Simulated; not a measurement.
# GeI2 (model cell, started as fluorite), mode at q = (0, -0.5, -0.5) of 72.4i cm⁻¹, pattern of space group no. 59: energy from the parent against largest atomic shift, fitted and tested on a withheld row

System: GeI2 (model cell, started as fluorite), mode at q = (0, -0.5, -0.5) of 72.4i cm⁻¹, pattern of space group no. 59, 2 Ge and 4 I in the cell. Cell as run: a = 5.227, b = 5.227, c = 7.392 Å, angles 90.0, 90.0, 90.0°, 6 atoms. From the study “What GeI2 (model cell, started as fluorite) distorts into”.

Method: DFT PBEsol, scalar-relativistic, plane waves, PAW; PAW set soft_1. Settings shared by all rows: cutoff 420 eV. Each path keeps the symmetry of its pattern, so a lower phase may lie along a pattern not tried. Spin-orbit coupling is left out, which can matter for the heavy elements here. The starting cell was built on a prototype and not taken from a measurement, so the phase need not exist.

The table, with one value held back:

| largest atomic shift (Å) | energy from the parent (meV/atom) |
| --- | --- |
| 0 | 0.00 |
| 0.04 | -0.38 |
| 0.08 | -1.51 |
| 0.14 | -4.43 |
| 0.22 | ? |
| 0.32 | -17.60 |
| 0.45 | -22.46 |
| 0.6 | -8.32 |

**Question.** What energy from the parent should the row at largest atomic shift = 0.22 Å hold? Fit a suitable law to the other rows.

**Law.** Measured from the parent, where it is zero, the energy is expanded in even powers of the amplitude, as for a mode whose two signs are alike. In symbols, E = c2 u² + c4 u⁴ + c6 u⁶, with energy from the parent in meV/atom.

**Fit.** Least squares on 6 rows gives c2 = -238.592, c4 = 671.731 and c6 = -203.266.

| largest atomic shift (Å) | computed | fit | computed − fit |
| --- | --- | --- | --- |
| 0.04 | -0.38 | -0.380 | 0.000 |
| 0.08 | -1.51 | -1.500 | -0.010 |
| 0.14 | -4.43 | -4.420 | -0.010 |
| 0.32 | -17.60 | -17.606 | 0.006 |
| 0.45 | -22.46 | -22.458 | -0.002 |
| 0.6 | -8.32 | -8.320 | 0.000 |

The quadratic term is negative, so the parent is unstable along this mode; the fit's minimum lies at u = 0.441 Å, 22.5 meV/atom down.

**Prediction.** At largest atomic shift = 0.22 Å the law predicts -9.997 meV/atom. The computed value is -10.01 meV/atom, 0.013 below the prediction (0.1 % of it). The row lies between fitted rows, so this is an interpolation. The miss is 1.9 times the rms residual of the fit, 0.007.

Wall times in the study that this comes from, which may hold more runs than are used here (PBEsol, GeI2, cutoff 420 eV), all on 4 threads of Arm Neoverse V2, shared host:

| run | atoms | k-mesh | q-mesh | runs | wall time |
| --- | --- | --- | --- | --- | --- |
| SCF | 3 | 4×4×4 | – | 1 | 0.68 s |
| cell relaxation | 3 | 8×8×8 | – | 2 | 3 to 4.3 s each |
| DFPT phonons and Raman tensors | 3 | 8×8×8 | – | 1 | 5.2 min |
| cell relaxation | 3 | 12×12×12 | – | 1 | 6.9 s |
| DFPT phonons and Raman tensors | 3 | 12×12×12 | – | 1 | 14 min |
| DFPT phonons | 3 | 12×12×12 | 2×2×2 | 1 | 2.5 min |
| SCF | 6 | 6×6×4 | – | 8 | 5.5 to 11 s each |

[Hosts, paths, dates, database ids (printed as entryN), source tags and the programs' standing remarks are cut or masked in the printed files.]
